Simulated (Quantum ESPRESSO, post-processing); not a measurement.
# 2H-WSe2 on blue phosphorene, AA stacking: a series in the field along the normal, part 4 of 4

Wanted: a table for 2H-WSe2 on blue phosphorene, AA stacking against the field along the normal, and what can be fitted to it.

Quantum ESPRESSO 7.5; plane-wave DFT, PBE, GBRV ultrasoft pseudopotentials.

So far. Step 2 (Relaxing cell and ions of the reference):  The last row is no step: it is a fresh SCF in the final cell with a new plane-wave basis, +1 meV from the row before. Step 5 (Band structure, 0 V/Å): Along this path the valence top lies at K and the conduction bottom between Γ and M.

### Step 7. SCF with pw.x, 0.4 V/Å

Contents of m9.scf.in:

```
&control
  prefix = 'm9.scf'
  outdir = './out'
  pseudo_dir = './pseudo'
  calculation = 'scf'
  tprnfor = .true.
  tefield = .true.
  dipfield = .true.
/
&system
  ibrav = 0
  nat = 5
  ntyp = 3
  ecutwfc = 40
  ecutrho = 200
  occupations = 'smearing'
  smearing = 'fd'
  degauss = 0.002
  edir = 3
  emaxpos = 0.97
  eopreg = 0.04
  eamp = 0.00777876
  nbnd = 24
/
&electrons
  conv_thr = 1e-09
  mixing_beta = 0.4
  electron_maxstep = 120
  mixing_mode = 'plain'
  startingpot = 'file'
/
ATOMIC_SPECIES
  P   30.9738  p_pbe_v1.5.uspp.F.UPF
  Se  78.9710  se_pbe_v1.uspp.F.UPF
  W   183.8400  w_pbe_v1.2.uspp.F.UPF
CELL_PARAMETERS angstrom
  3.27190876900000 0.00000000000000 0.00000000000000
  -1.63595438400000 2.83355611300000 0.00000000000000
  0.00000000000000 0.00000000000000 25.18034793400000
ATOMIC_POSITIONS crystal
  P   0.666666666700 0.333333333300 0.328846610400
  P   0.333333333300 0.666666666700 0.378129356200
  Se  0.333333333300 0.666666666700 0.526804004100
  W   0.000000000000 0.000000000000 0.593965523800
  Se  0.333333333300 0.666666666700 0.661120905000
K_POINTS automatic
  12 12 1 0 0 0
```

On the command line:

```sh
cp -r out/m0.scf.save out/m9.scf.save
OMP_NUM_THREADS=1 mpirun -n 4 pw.x -nk 4 -in m9.scf.in > m9.scf.out
```

The log of the run:

```text
[banner, memory and clock lines left out]
Program PWSCF v.7.5 starts
[...]
number of electrons       =        36.00
     number of Kohn-Sham states=           24
     kinetic-energy cutoff     =      40.0000  Ry
     charge density cutoff     =     200.0000  Ry
[...]
number of k points=    74  Fermi-Dirac smearing, width (Ry)=  0.0020
[...]
Dense  grid:    75023 G-vectors     FFT dimensions: (  27,  27, 216)
[...]
The initial density is read from file :
[...]
negative rho (up, down):  6.704E-02 0.000E+00
[...]
Starting wfcs are   29 randomized atomic wfcs
[...]
negative rho (up, down):  6.665E-02 0.000E+00
[...]
estimated scf accuracy    <       5.79972136 Ry
[...]
negative rho (up, down):  6.649E-02 0.000E+00
[...]
estimated scf accuracy    <     790.01578566 Ry
[...]
negative rho (up, down):  6.679E-02 0.000E+00
[...]
estimated scf accuracy    <      64.85082299 Ry
[...]
negative rho (up, down):  6.662E-02 0.000E+00
[...]
estimated scf accuracy    <       1.25010920 Ry
[...]
negative rho (up, down):  6.662E-02 0.000E+00
[...]
estimated scf accuracy    <       0.02713776 Ry
[...]
negative rho (up, down):  6.661E-02 0.000E+00
[...]
estimated scf accuracy    <       0.01375680 Ry
[...]
negative rho (up, down):  6.662E-02 0.000E+00
[...]
estimated scf accuracy    <       0.01520829 Ry
[...]
negative rho (up, down):  6.664E-02 0.000E+00
[...]
estimated scf accuracy    <       0.01463329 Ry
[...]
negative rho (up, down):  6.664E-02 0.000E+00
[...]
estimated scf accuracy    <       0.01272971 Ry
[...]
negative rho (up, down):  6.667E-02 0.000E+00
[...]
estimated scf accuracy    <       0.01083837 Ry
[...]
negative rho (up, down):  6.678E-02 0.000E+00
[...]
estimated scf accuracy    <       0.00799293 Ry
[...]
negative rho (up, down):  6.743E-02 0.000E+00
[...]
estimated scf accuracy    <       0.00601849 Ry
[...]
negative rho (up, down):  6.746E-02 0.000E+00
[...]
estimated scf accuracy    <       0.00114518 Ry
[...]
negative rho (up, down):  6.760E-02 0.000E+00
[...]
estimated scf accuracy    <       0.00031487 Ry
[...]
negative rho (up, down):  6.713E-02 0.000E+00
[...]
estimated scf accuracy    <       0.00003875 Ry
[...]
negative rho (up, down):  6.705E-02 0.000E+00
[...]
estimated scf accuracy    <       0.00001404 Ry
[...]
negative rho (up, down):  6.703E-02 0.000E+00
[...]
estimated scf accuracy    <       0.00000167 Ry
[...]
negative rho (up, down):  6.705E-02 0.000E+00
[...]
estimated scf accuracy    <       0.00000009 Ry
[...]
negative rho (up, down):  6.705E-02 0.000E+00
[...]
estimated scf accuracy    <       0.00000005 Ry
[...]
negative rho (up, down):  6.705E-02 0.000E+00
[...]
estimated scf accuracy    <          7.3E-09 Ry
[...]
negative rho (up, down):  6.705E-02 0.000E+00
[...]
Computed dipole along edir(3) :
        Dipole                0.3692 Ry au,          0.9384 Debye
        Dipole field          0.0029 Ry au,
        E field amplitude [Ha a.u.]:  7.7788E-03
        Potential amp.        0.4416 Ry
        Total length         45.6806 bohr
[...]
the Fermi energy is     1.4753 ev
!    total energy              =    -277.49595287 Ry
     estimated scf accuracy    <          5.9E-10 Ry
     smearing contrib. (-TS)   =      -0.00000570 Ry
     internal energy E=F+TS    =    -277.49594717 Ry
[...]
one-electron contribution =   -1531.96697009 Ry
     hartree contribution      =     769.94019190 Ry
     xc contribution           =    -112.52421335 Ry
     ewald contribution        =     597.05970076 Ry
     electric field correction =      -0.00465639 Ry
     convergence has been achieved in  21 iterations
     negative rho (up, down):  6.705E-02 0.000E+00
[...]
Total force =     0.006618     Total SCF correction =     0.000061
[...]
```

Run time: 2.5 min. Hardware: 4 MPI ranks of Arm Neoverse V1, shared host; peak memory 0.95 GiB.

This step gave:

| Quantity | Value |
| --- | --- |
| free energy | -3775.5248 eV |
| Fermi energy | 1.475 eV |
| dipole along the normal | 0.1954 e·Å |
| valence top, on the run's zero | 1.343 eV |
| conduction bottom, on the run's zero | 1.645 eV |
| gap by band count | 0.3018 eV |

### Step 8. Ground state, -0.4 V/Å

m10.scf.in is the input of step 7 with these lines changed:

```diff
@@ -1,3 +1,3 @@
 &control
-  prefix = 'm9.scf'
+  prefix = 'm10.scf'
   outdir = './out'
@@ -21,3 +21,3 @@
   eopreg = 0.04
-  eamp = 0.00777876
+  eamp = -0.00777876
   nbnd = 24
```

On the command line:

```sh
cp -r out/m0.scf.save out/m10.scf.save
OMP_NUM_THREADS=1 mpirun -n 4 pw.x -nk 4 -in m10.scf.in > m10.scf.out
```

The log of the run:

```text
[banner, memory and clock lines left out]
Program PWSCF v.7.5 starts
[...]
number of electrons       =        36.00
     number of Kohn-Sham states=           24
     kinetic-energy cutoff     =      40.0000  Ry
     charge density cutoff     =     200.0000  Ry
[...]
number of k points=    74  Fermi-Dirac smearing, width (Ry)=  0.0020
[...]
Dense  grid:    75023 G-vectors     FFT dimensions: (  27,  27, 216)
[...]
The initial density is read from file :
[...]
negative rho (up, down):  6.704E-02 0.000E+00
[...]
Starting wfcs are   29 randomized atomic wfcs
[...]
negative rho (up, down):  6.705E-02 0.000E+00
[...]
estimated scf accuracy    <       0.32286627 Ry
[...]
negative rho (up, down):  6.684E-02 0.000E+00
[...]
estimated scf accuracy    <     159.00506516 Ry
[...]
negative rho (up, down):  6.692E-02 0.000E+00
[...]
estimated scf accuracy    <       0.45001249 Ry
[...]
negative rho (up, down):  6.688E-02 0.000E+00
[...]
estimated scf accuracy    <       0.06143282 Ry
[...]
negative rho (up, down):  6.686E-02 0.000E+00
[...]
estimated scf accuracy    <       0.04152760 Ry
[...]
negative rho (up, down):  6.686E-02 0.000E+00
[...]
estimated scf accuracy    <       0.03594185 Ry
[...]
negative rho (up, down):  6.687E-02 0.000E+00
[...]
estimated scf accuracy    <       0.02603771 Ry
[...]
negative rho (up, down):  6.689E-02 0.000E+00
[...]
estimated scf accuracy    <       0.01835336 Ry
[...]
negative rho (up, down):  6.690E-02 0.000E+00
[...]
estimated scf accuracy    <       0.01244666 Ry
[...]
negative rho (up, down):  6.696E-02 0.000E+00
[...]
estimated scf accuracy    <       0.00904674 Ry
[...]
negative rho (up, down):  6.704E-02 0.000E+00
[...]
estimated scf accuracy    <       0.00231101 Ry
[...]
negative rho (up, down):  6.705E-02 0.000E+00
[...]
estimated scf accuracy    <       0.00016116 Ry
[...]
negative rho (up, down):  6.703E-02 0.000E+00
[...]
estimated scf accuracy    <       0.00017715 Ry
[...]
negative rho (up, down):  6.703E-02 0.000E+00
[...]
estimated scf accuracy    <       0.00006180 Ry
[...]
negative rho (up, down):  6.703E-02 0.000E+00
[...]
estimated scf accuracy    <       0.00008999 Ry
[...]
negative rho (up, down):  6.704E-02 0.000E+00
[...]
estimated scf accuracy    <       0.00007187 Ry
[...]
negative rho (up, down):  6.703E-02 0.000E+00
[...]
estimated scf accuracy    <       0.00005834 Ry
[...]
negative rho (up, down):  6.706E-02 0.000E+00
[...]
estimated scf accuracy    <       0.00007285 Ry
[...]
negative rho (up, down):  6.703E-02 0.000E+00
[...]
estimated scf accuracy    <       0.00032213 Ry
[...]
negative rho (up, down):  6.703E-02 0.000E+00
[...]
estimated scf accuracy    <       0.00000476 Ry
[...]
negative rho (up, down):  6.703E-02 0.000E+00
[...]
estimated scf accuracy    <       0.00000039 Ry
[...]
negative rho (up, down):  6.703E-02 0.000E+00
[...]
estimated scf accuracy    <       0.00000009 Ry
[...]
negative rho (up, down):  6.703E-02 0.000E+00
[...]
estimated scf accuracy    <          4.3E-09 Ry
[...]
negative rho (up, down):  6.702E-02 0.000E+00
[...]
Computed dipole along edir(3) :
        Dipole               -0.3675 Ry au,         -0.9342 Debye
        Dipole field         -0.0029 Ry au,
        E field amplitude [Ha a.u.]: -7.7788E-03
        Potential amp.       -0.4428 Ry
        Total length         45.6806 bohr
[...]
the Fermi energy is     1.4774 ev
!    total energy              =    -277.49593426 Ry
     estimated scf accuracy    <          7.6E-10 Ry
     smearing contrib. (-TS)   =      -0.00000000 Ry
     internal energy E=F+TS    =    -277.49593426 Ry
[...]
one-electron contribution =   -1532.63653338 Ry
     hartree contribution      =     770.61040165 Ry
     xc contribution           =    -112.52486275 Ry
     ewald contribution        =     597.05970076 Ry
     electric field correction =      -0.00464055 Ry
     convergence has been achieved in  24 iterations
     negative rho (up, down):  6.702E-02 0.000E+00
[...]
Total force =     0.006535     Total SCF correction =     0.000098
[...]
```

It took 2.7 min on 4 MPI ranks; peak memory 1 GiB; 11 min of CPU time.

Numbers from this step:

```
free energy                          : -3775.5245 eV
Fermi energy                         : 1.477 eV
dipole along the normal              : -0.1945 e·Å
valence top, on the run's zero       : 0.8546 eV
conduction bottom, on the run's zero : 2.138 eV
gap by band count                    : 1.284 eV
```

### Step 9. The series side by side

The series in one table, energies over the lowest:

| the field along the normal | dipole (e Å) | gap along the path (eV) | upper vacuum line at the top atoms, over the zero (eV) | lower vacuum line at the bottom atoms, over the zero (eV) | energy (eV) |
| --- | --- | --- | --- | --- | --- |
| -0.4 V/Å | -0.1945 | 1.278 | 5.506 | 5.057 | 0.0003 |
| -0.3 V/Å | -0.1458 | 1.157 | 5.389 | 5.054 | 0.0173 |
| -0.2 V/Å | -0.097 | 1.036 | 5.272 | 5.053 | 0.0294 |
| -0.1 V/Å | -0.04836 | 0.9116 | 5.158 | 5.051 | 0.0367 |
| -0.05 V/Å | -0.02403 | 0.8497 | 5.101 | 5.051 | 0.0385 |
| 0 V/Å | 0.0003123 | 0.7875 | 5.045 | 5.051 | 0.0391 |
| 0.05 V/Å | 0.02463 | 0.7252 | 4.989 | 5.051 | 0.0384 |
| 0.1 V/Å | 0.04899 | 0.6632 | 4.933 | 5.052 | 0.0366 |
| 0.2 V/Å | 0.09758 | 0.5372 | 4.824 | 5.054 | 0.0293 |
| 0.3 V/Å | 0.1463 | 0.4129 | 4.715 | 5.06 | 0.0171 |
| 0.4 V/Å | 0.1954 | 0.2932 | 4.607 | 5.073 | 0.0000 |

### Step 10. The arithmetic

4πα/A = 180.95 × 0.4867 e Å²/V / 9.271 Å² = 9.50 Å.

In linear response the energy changes by −(p₀ + p)E/2: at 0.2 V/Å, −(0.0003 + 0.0976) × 0.2/2 = -0.0098 eV; the runs give -0.0098 eV.

### Step 11. What came out

```yaml
4pi_alpha_a_from_the_weak_fields: 9.50 Å
gap_along_the_path_at_minus_0p4_v_a_and_at_0p4_v_a: 1.28, 0.29 eV
upper_vacuum_line_at_the_top_atoms_over_the_zero_at_minus_0p4_v_a_and_at_0p4_v_a: 5.51, 4.61 eV
lower_vacuum_line_at_the_bottom_atoms_over_the_zero_at_minus_0p4_v_a_and_at_0p4_v_a: 5.06, 5.07 eV
```

The series holds 11 members; 4πα/A from the weak fields: 9.50 Å (PBE, GBRV ultrasoft). The strongest fields leave the weak-field line by 0.2 % of the induced dipole. From -0.4 V/Å to 0.4 V/Å the gap along the path falls from 1.28 to 0.29 eV. From -0.4 V/Å to 0.4 V/Å the upper vacuum line at the top atoms, over the zero falls from 5.51 to 4.61 eV. From -0.4 V/Å to 0.4 V/Å the lower vacuum line at the bottom atoms, over the zero stays within 0.022 eV. Ions are held; semilocal gaps are too small; in strong fields empty levels can belong to the vacuum; one stacking. The layers share one strained lattice.

[Logs are printed without paths, hosts, clocks, repeated set-up lines and the standing remarks that a program may print on its own settings, such as how far it seeks lower states.]

[Hosts, paths, dates, database ids (printed as entryN), source tags and the programs' standing remarks are cut or masked in the printed files.]

[Maps of the electrostatic potential energy from the unnamed code leave out the sawtooth potential of an applied field or a dipole correction, so their vacuum need not be flat; planar profiles and work functions include it.]
